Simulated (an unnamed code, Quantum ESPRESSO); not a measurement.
# Complex bands of NaF, rock salt type, lattice constant set to 4.606 Å, part 2 of 4

Wanted: the complex band structure of NaF, rock salt type, lattice constant set to 4.606 Å, as for a tunnel barrier.

Quantum ESPRESSO 7.5; plane-wave DFT, LDA, GBRV ultrasoft pseudopotentials; cross-check by the unnamed code with PAW datasets.

So far. Step 2 (Ground state): The run needed 9 iterations to bring the estimated error under 1e-09 Ry.

The structure was built from a prototype and need not be the compound's stable phase.

## Step 3: Complex band structure

Level of this step: complex band structure by pwcond; plane-wave DFT, LDA, GBRV ultrasoft pseudopotentials (Quantum ESPRESSO).

ikind = 0 solves one period of the crystal for all kz, real and complex, at each energy and k across. ewind and epsproj trim the two-dimensional plane-wave basis; nz1 sets the subslabs.

cbs.in

```
&inputcond
  outdir = './out'
  prefixl = 'scf'
  band_file = 'cbs'
  ikind = 0
  ewind = 4.0
  epsproj = 1e-05
  nz1 = 7
  energy0 = 8.96
  denergy = -0.28
/
4
  0.00000000 0.00000000 1.00000000
  0.50000000 0.00000000 1.00000000
  0.50000000 0.50000000 1.00000000
  0.25000000 0.00000000 1.00000000
40
```

On the command line:

```console
$ OMP_NUM_THREADS=1 mpirun -n 2 pwcond.x -in cbs.in > cbs.out
```

Log:

```text
[banner, memory and clock lines left out]
Program PWCOND v.7.5 starts

          URL

     ./out/scf.save/

     IMPORTANT: XC functional enforced from input :
     Exchange-correlation= PZ
                           (   1   1   0   0   0   0   0)
     Any further DFT definition will be discarded
     Please, verify this is what you really want

     Reading collected, re-writing distributed wavefunctions

===== INPUT FILE containing the left lead =====

     GEOMETRY:

     lattice parameter (alat)  =       6.1547  a.u.
     the volume                =     329.7148 (a.u.)^3
     the cross section         =      37.8805 (a.u.)^2
     l of the unit cell        =       1.4142 (alat)
     number of atoms/cell      =            4
     number of atomic types    =            2

     crystal axes: (cart. coord. in units of alat)
               a(1) = (  1.0000  0.0000  0.0000 )
               a(2) = (  0.0000  1.0000  0.0000 )
               a(3) = (  0.0000  0.0000  1.4142 )

   Cartesian axes

     site n.     atom                  positions (alat units)
          1        Na     tau(  1)=(  0.0000  0.0000  1.4142  )
          2        F      tau(  2)=(  0.5000  0.5000  1.4142  )
          3        Na     tau(  3)=(  0.5000  0.5000  0.7071  )
          4        F      tau(  4)=(  0.0000  0.0000  0.7071  )

     nr1s                      =           25
     nr2s                      =           25
     nr3s                      =           36
     nr1sx                     =           25
     nr2sx                     =           25
     nr3sx                     =           36
     nr1                       =           27
     nr2                       =           27
     nr3                       =           40
     nr1x                      =           27
     nr2x                      =           27
     nr3x                      =           40

 _______________________________
  Radii of nonlocal spheres:

     type       ibeta     ang. mom.          radius (alat units)
       Na         1         0                    0.3279
       Na         2         0                    0.3279
       Na         3         1                    0.3279
       Na         4         1                    0.3279
       Na         5         2                    0.3279
       F          1         0                    0.2294
       F          2         0                    0.2294
       F          3         1                    0.2294
       F          4         1                    0.2294
----- General information -----

----- Complex band structure calculation -----

     nrx                       =           25
     nry                       =           25
     nz1                       =            7

     energy0               =         9.0E+00
     denergy               =        -2.8E-01
     nenergy               =         40
     ecut2d                =         4.0E+01
     ewind                 =         4.0E+00
     epsproj               =         1.0E-05

     number of k_|| points=    4
                       cryst. coord.
        k(    1) = (   0.0000000   0.0000000), wk =   0.2500000
        k(    2) = (   0.5000000   0.0000000), wk =   0.2500000
        k(    3) = (   0.5000000   0.5000000), wk =   0.2500000
        k(    4) = (   0.2500000   0.0000000), wk =   0.2500000
----- Information about left lead -----

     nocros                   =           21
     noins                    =           21
     norb                     =           63
     norbf                    =           63
     nrz                      =           36

      iorb      type   ibeta   ang. mom.   m       position (alat)
        1        1       1        0        1   taunew(   1)=(  0.0000  0.0000  0.0000)
        2        1       2        0        1   taunew(   2)=(  0.0000  0.0000  0.0000)
        3        1       3        1        1   taunew(   3)=(  0.0000  0.0000  0.0000)
        4        1       3        1        2   taunew(   4)=(  0.0000  0.0000  0.0000)
        5        1       3        1        3   taunew(   5)=(  0.0000  0.0000  0.0000)
        6        1       4        1        1   taunew(   6)=(  0.0000  0.0000  0.0000)
        7        1       4        1        2   taunew(   7)=(  0.0000  0.0000  0.0000)
        8        1       4        1        3   taunew(   8)=(  0.0000  0.0000  0.0000)
        9        1       5        2        1   taunew(   9)=(  0.0000  0.0000  0.0000)
       10        1       5        2        2   taunew(  10)=(  0.0000  0.0000  0.0000)
       11        1       5        2        3   taunew(  11)=(  0.0000  0.0000  0.0000)
       12        1       5        2        4   taunew(  12)=(  0.0000  0.0000  0.0000)
       13        1       5        2        5   taunew(  13)=(  0.0000  0.0000  0.0000)
       14        2       1        0        1   taunew(  14)=(  0.5000  0.5000  0.0000)
       15        2       2        0        1   taunew(  15)=(  0.5000  0.5000  0.0000)
       16        2       3        1        1   taunew(  16)=(  0.5000  0.5000  0.0000)
       17        2       3        1        2   taunew(  17)=(  0.5000  0.5000  0.0000)
       18        2       3        1        3   taunew(  18)=(  0.5000  0.5000  0.0000)
       19        2       4        1        1   taunew(  19)=(  0.5000  0.5000  0.0000)
       20        2       4        1        2   taunew(  20)=(  0.5000  0.5000  0.0000)
       21        2       4        1        3   taunew(  21)=(  0.5000  0.5000  0.0000)
       22        1       1        0        1   taunew(  22)=(  0.5000  0.5000  0.7071)
       23        1       2        0        1   taunew(  23)=(  0.5000  0.5000  0.7071)
       24        1       3        1        1   taunew(  24)=(  0.5000  0.5000  0.7071)
       25        1       3        1        2   taunew(  25)=(  0.5000  0.5000  0.7071)
       26        1       3        1        3   taunew(  26)=(  0.5000  0.5000  0.7071)
       27        1       4        1        1   taunew(  27)=(  0.5000  0.5000  0.7071)
       28        1       4        1        2   taunew(  28)=(  0.5000  0.5000  0.7071)
       29        1       4        1        3   taunew(  29)=(  0.5000  0.5000  0.7071)
       30        1       5        2        1   taunew(  30)=(  0.5000  0.5000  0.7071)
       31        1       5        2        2   taunew(  31)=(  0.5000  0.5000  0.7071)
       32        1       5        2        3   taunew(  32)=(  0.5000  0.5000  0.7071)
       33        1       5        2        4   taunew(  33)=(  0.5000  0.5000  0.7071)
       34        1       5        2        5   taunew(  34)=(  0.5000  0.5000  0.7071)
       35        2       1        0        1   taunew(  35)=(  0.0000  0.0000  0.7071)
       36        2       2        0        1   taunew(  36)=(  0.0000  0.0000  0.7071)
       37        2       3        1        1   taunew(  37)=(  0.0000  0.0000  0.7071)
       38        2       3        1        2   taunew(  38)=(  0.0000  0.0000  0.7071)
       39        2       3        1        3   taunew(  39)=(  0.0000  0.0000  0.7071)
       40        2       4        1        1   taunew(  40)=(  0.0000  0.0000  0.7071)
       41        2       4        1        2   taunew(  41)=(  0.0000  0.0000  0.7071)
       42        2       4        1        3   taunew(  42)=(  0.0000  0.0000  0.7071)
       43        1       1        0        1   taunew(  43)=(  0.0000  0.0000  1.4142)
       44        1       2        0        1   taunew(  44)=(  0.0000  0.0000  1.4142)
       45        1       3        1        1   taunew(  45)=(  0.0000  0.0000  1.4142)
       46        1       3        1        2   taunew(  46)=(  0.0000  0.0000  1.4142)
       47        1       3        1        3   taunew(  47)=(  0.0000  0.0000  1.4142)
       48        1       4        1        1   taunew(  48)=(  0.0000  0.0000  1.4142)
       49        1       4        1        2   taunew(  49)=(  0.0000  0.0000  1.4142)
       50        1       4        1        3   taunew(  50)=(  0.0000  0.0000  1.4142)
       51        1       5        2        1   taunew(  51)=(  0.0000  0.0000  1.4142)
       52        1       5        2        2   taunew(  52)=(  0.0000  0.0000  1.4142)
       53        1       5        2        3   taunew(  53)=(  0.0000  0.0000  1.4142)
       54        1       5        2        4   taunew(  54)=(  0.0000  0.0000  1.4142)
       55        1       5        2        5   taunew(  55)=(  0.0000  0.0000  1.4142)
       56        2       1        0        1   taunew(  56)=(  0.5000  0.5000  1.4142)
       57        2       2        0        1   taunew(  57)=(  0.5000  0.5000  1.4142)
       58        2       3        1        1   taunew(  58)=(  0.5000  0.5000  1.4142)
       59        2       3        1        2   taunew(  59)=(  0.5000  0.5000  1.4142)
       60        2       3        1        3   taunew(  60)=(  0.5000  0.5000  1.4142)
       61        2       4        1        1   taunew(  61)=(  0.5000  0.5000  1.4142)
       62        2       4        1        2   taunew(  62)=(  0.5000  0.5000  1.4142)
       63        2       4        1        3   taunew(  63)=(  0.5000  0.5000  1.4142)
    k slab    z(k)  z(k+1)     crossing(iorb=1,norb)
    1   0.0000 0.0393 0.0393   111111111111111111111000000000000000000000000000000000000000000
    2   0.0393 0.0786 0.0393   111111111111111111111000000000000000000000000000000000000000000
    3   0.0786 0.1179 0.0393   111111111111111111111000000000000000000000000000000000000000000
    4   0.1179 0.1571 0.0393   111111111111111111111000000000000000000000000000000000000000000
    5   0.1571 0.1964 0.0393   111111111111111111111000000000000000000000000000000000000000000
    6   0.1964 0.2357 0.0393   111111111111111111111000000000000000000000000000000000000000000
    7   0.2357 0.2750 0.0393   111111111111100000000000000000000000000000000000000000000000000
    8   0.2750 0.3143 0.0393   111111111111100000000000000000000000000000000000000000000000000
    9   0.3143 0.3536 0.0393   111111111111100000000000000000000000000000000000000000000000000
   10   0.3536 0.3928 0.0393   000000000000000000000111111111111100000000000000000000000000000
   11   0.3928 0.4321 0.0393   000000000000000000000111111111111100000000000000000000000000000
   12   0.4321 0.4714 0.0393   000000000000000000000111111111111100000000000000000000000000000
   13   0.4714 0.5107 0.0393   000000000000000000000111111111111111111111000000000000000000000
   14   0.5107 0.5500 0.0393   000000000000000000000111111111111111111111000000000000000000000
   15   0.5500 0.5893 0.0393   000000000000000000000111111111111111111111000000000000000000000
   16   0.5893 0.6285 0.0393   000000000000000000000111111111111111111111000000000000000000000
   17   0.6285 0.6678 0.0393   000000000000000000000111111111111111111111000000000000000000000
   18   0.6678 0.7071 0.0393   000000000000000000000111111111111111111111000000000000000000000
   19   0.7071 0.7464 0.0393   000000000000000000000111111111111111111111000000000000000000000
   20   0.7464 0.7857 0.0393   000000000000000000000111111111111111111111000000000000000000000
   21   0.7857 0.8250 0.0393   000000000000000000000111111111111111111111000000000000000000000
   22   0.8250 0.8642 0.0393   000000000000000000000111111111111111111111000000000000000000000
   23   0.8642 0.9035 0.0393   000000000000000000000111111111111111111111000000000000000000000
   24   0.9035 0.9428 0.0393   000000000000000000000111111111111111111111000000000000000000000
   25   0.9428 0.9821 0.0393   000000000000000000000111111111111100000000000000000000000000000
   26   0.9821 1.0214 0.0393   000000000000000000000111111111111100000000000000000000000000000
   27   1.0214 1.0607 0.0393   000000000000000000000111111111111100000000000000000000000000000
   28   1.0607 1.0999 0.0393   000000000000000000000000000000000000000000111111111111100000000
   29   1.0999 1.1392 0.0393   000000000000000000000000000000000000000000111111111111100000000
   30   1.1392 1.1785 0.0393   000000000000000000000000000000000000000000111111111111100000000
   31   1.1785 1.2178 0.0393   000000000000000000000000000000000000000000111111111111111111111
   32   1.2178 1.2571 0.0393   000000000000000000000000000000000000000000111111111111111111111
   33   1.2571 1.2964 0.0393   000000000000000000000000000000000000000000111111111111111111111
   34   1.2964 1.3356 0.0393   000000000000000000000000000000000000000000111111111111111111111
   35   1.3356 1.3749 0.0393   000000000000000000000000000000000000000000111111111111111111111
   36   1.3749 1.4142 0.0393   000000000000000000000000000000000000000000111111111111111111111
 ngper, shell number =          121          20
 ngper, n2d =          121          80
---  E-Ef =    8.9600000  k =    0.0000000   0.0000000
---  ie =          1  ik =          1
 Nchannels of the left tip =            1
 Right moving states:
   k1(2pi/a)   k2(2pi/a)   E-Ef (eV)
  -0.4456381  -0.0000000   8.9600000
 Left moving states:
   k1(2pi/a)   k2(2pi/a)   E-Ef (eV)
   0.4456378  -0.0000000   8.9600000

---  E-Ef =    8.6800000  k =    0.0000000   0.0000000
---  ie =          2  ik =          1
 Nchannels of the left tip =            1
 Right moving states:
   k1(2pi/a)   k2(2pi/a)   E-Ef (eV)
  -0.4793151  -0.0000000   8.6800000
 Left moving states:
   k1(2pi/a)   k2(2pi/a)   E-Ef (eV)
   0.4793148  -0.0000000   8.6800000
[... further energies and points left out ...]
---  E-Ef =   -1.6800000  k =    0.2500000   0.0000000
---  ie =         39  ik =          4
 Nchannels of the left tip =            0
 Right moving states:
   k1(2pi/a)   k2(2pi/a)   E-Ef (eV)
 Left moving states:
   k1(2pi/a)   k2(2pi/a)   E-Ef (eV)

---  E-Ef =   -1.9600000  k =    0.2500000   0.0000000
---  ie =         40  ik =          4
 Nchannels of the left tip =            0
 Right moving states:
   k1(2pi/a)   k2(2pi/a)   E-Ef (eV)
 Left moving states:
   k1(2pi/a)   k2(2pi/a)   E-Ef (eV)

Note: The following floating-point exceptions are signalling: IEEE_UNDERFLOW_FLAG
Note: The following floating-point exceptions are signalling: IEEE_UNDERFLOW_FLAG
```

Numbers from this step:

* peak of the smallest κ at the zone centre: 0.506 Å⁻¹
* energy of the peak at the zone centre: 2.52 eV
* peak of the smallest κ at (1/4, 0): 0.846 Å⁻¹

K across = (0, 0) in the cell's reciprocal vectors; values within 0.0025 1/Å of each other count once, columns are sorted by size at each energy, a dash where no further value was kept. Im kz of the slowest decaying states against energy, zero at the highest filled level of the SCF mesh:

```
energy (eV)  decay 1 (Å⁻¹)  decay 2 (Å⁻¹)  decay 3 (Å⁻¹)
      -1.96          0.661           1.58           1.97
      -1.68          0.576           1.49           1.58
      -1.40          0.319          0.465           1.24
      -1.12          0.714           1.05           1.77
      -0.84          0.791           0.83           1.81
      -0.56          0.487           0.84           1.83
      -0.28          0.876           1.86           1.90
       0.00          0.905           1.84           1.88
       0.28          0.252          0.588          0.927
       0.56          0.338          0.765          0.946
       1.12          0.432          0.953          0.976
       1.40           0.46          0.987           1.01
       1.68          0.479          0.997           1.06
       1.96          0.493           1.01           1.09
       2.24          0.502           1.01           1.12
       2.52          0.506           1.02           1.15
       2.80          0.506           1.02           1.17
       3.08          0.502           1.03           1.19
       3.36          0.494           1.03           1.20
       3.64          0.482           1.03           1.22
       3.92          0.466           1.04           1.23
       4.20          0.446           1.04           1.24
       4.48          0.421           1.04           1.24
       4.76          0.391           1.04           1.25
       5.04          0.353           1.04           1.25
       5.32          0.306           1.04           1.26
       5.60          0.244           1.04           1.26
       5.88           0.15           1.03           1.26
       6.44           1.03           1.26           1.30
       6.72           1.03           1.26           1.28
       7.00           1.02           1.25           1.26
       7.28           1.02           1.22           1.26
       7.56           1.02           1.19           1.25
       7.84           1.01           1.16           1.25
       8.12           1.01           1.12           1.25
       8.40           1.00           1.09           1.24
       8.68          0.997           1.06           1.24
       8.96          0.992           1.02           1.23
```

K across = (0, 0) in the cell's reciprocal vectors. Table of Re kz of states that move upwards by energy, zero at the highest filled level of the SCF mesh:

```
energy (eV)  channel 1 (Å⁻¹)  channel 2 (Å⁻¹)  channel 3 (Å⁻¹)
      -1.96                -                -                -
      -1.68                -                -                -
      -1.12            0.570                -                -
      -0.84           -0.595                -                -
      -0.56           -0.440                -                -
       0.00          -0.0216          -0.0213          -0.0186
       0.28                -                -                -
       0.56                -                -                -
       1.12                -                -                -
       1.40                -                -                -
       1.68                -                -                -
       2.24                -                -                -
       2.52                -                -                -
       2.80                -                -                -
       3.36                -                -                -
       3.64                -                -                -
       4.20                -                -                -
       4.48                -                -                -
       4.76                -                -                -
       5.32                -                -                -
       5.60                -                -                -
       5.88                -                -                -
       6.44            0.246                -                -
       6.72            0.326                -                -
       7.00            0.394                -                -
       7.56            0.511                -                -
       7.84            0.564                -                -
       8.12            0.614                -                -
       8.68           -0.654                -                -
       8.96           -0.608                -                -
```

K across = (1/2, 0) in the cell's reciprocal vectors; values within 0.0025 1/Å of each other count once, columns are sorted by size at each energy, a dash where no further value was kept. The Im kz of the slowest decaying states by energy, zero at the highest filled level of the SCF mesh:

```
energy (eV)  decay 1 (Å⁻¹)  decay 2 (Å⁻¹)  decay 3 (Å⁻¹)
      -1.96           0.36           1.56           1.82
      -1.68           1.51           1.81           2.08
      -1.12          0.185           1.39           1.81
      -0.84          0.215           1.30           1.80
      -0.56           1.14           1.80           1.90
       0.00          0.461           1.12              -
       0.28          0.637           1.27           1.73
       0.56           0.77           1.35           1.67
       1.12          0.982           1.45           1.52
       1.40           1.07           1.44           1.49
       1.68           1.15           1.37           1.51
       2.24           1.25           1.26           1.55
       2.52           1.23           1.28           1.57
       2.80           1.20            1.3           1.59
       3.36           1.16           1.32           1.61
       3.64           1.15           1.32           1.62
       4.20           1.12           1.31           1.64
       4.48           1.11           1.30           1.65
       4.76           1.10           1.30           1.65
       5.32           1.08           1.28           1.67
       5.60           1.07           1.27           1.67
       5.88           1.06           1.26           1.68
       6.44           1.03           1.24           1.69
       6.72           1.02           1.23           1.70
       7.00           1.00           1.22           1.71
       7.56          0.961            1.2           1.72
       7.84          0.936           1.20           1.69
       8.12          0.906           1.19           1.67
       8.68          0.824           1.21              -
       8.96          0.768           1.23           1.55
```

(Part 2 of 4 ends here.)

[Logs are printed without paths, hosts, clocks, repeated set-up lines and the standing remarks that a program may print on its own settings, such as how far it seeks lower states.]

[Hosts, paths, dates, database ids (printed as entryN), source tags and the programs' standing remarks are cut or masked in the printed files.]

[Maps of the electrostatic potential energy from the unnamed code leave out the sawtooth potential of an applied field or a dipole correction, so their vacuum need not be flat; planar profiles and work functions include it.]
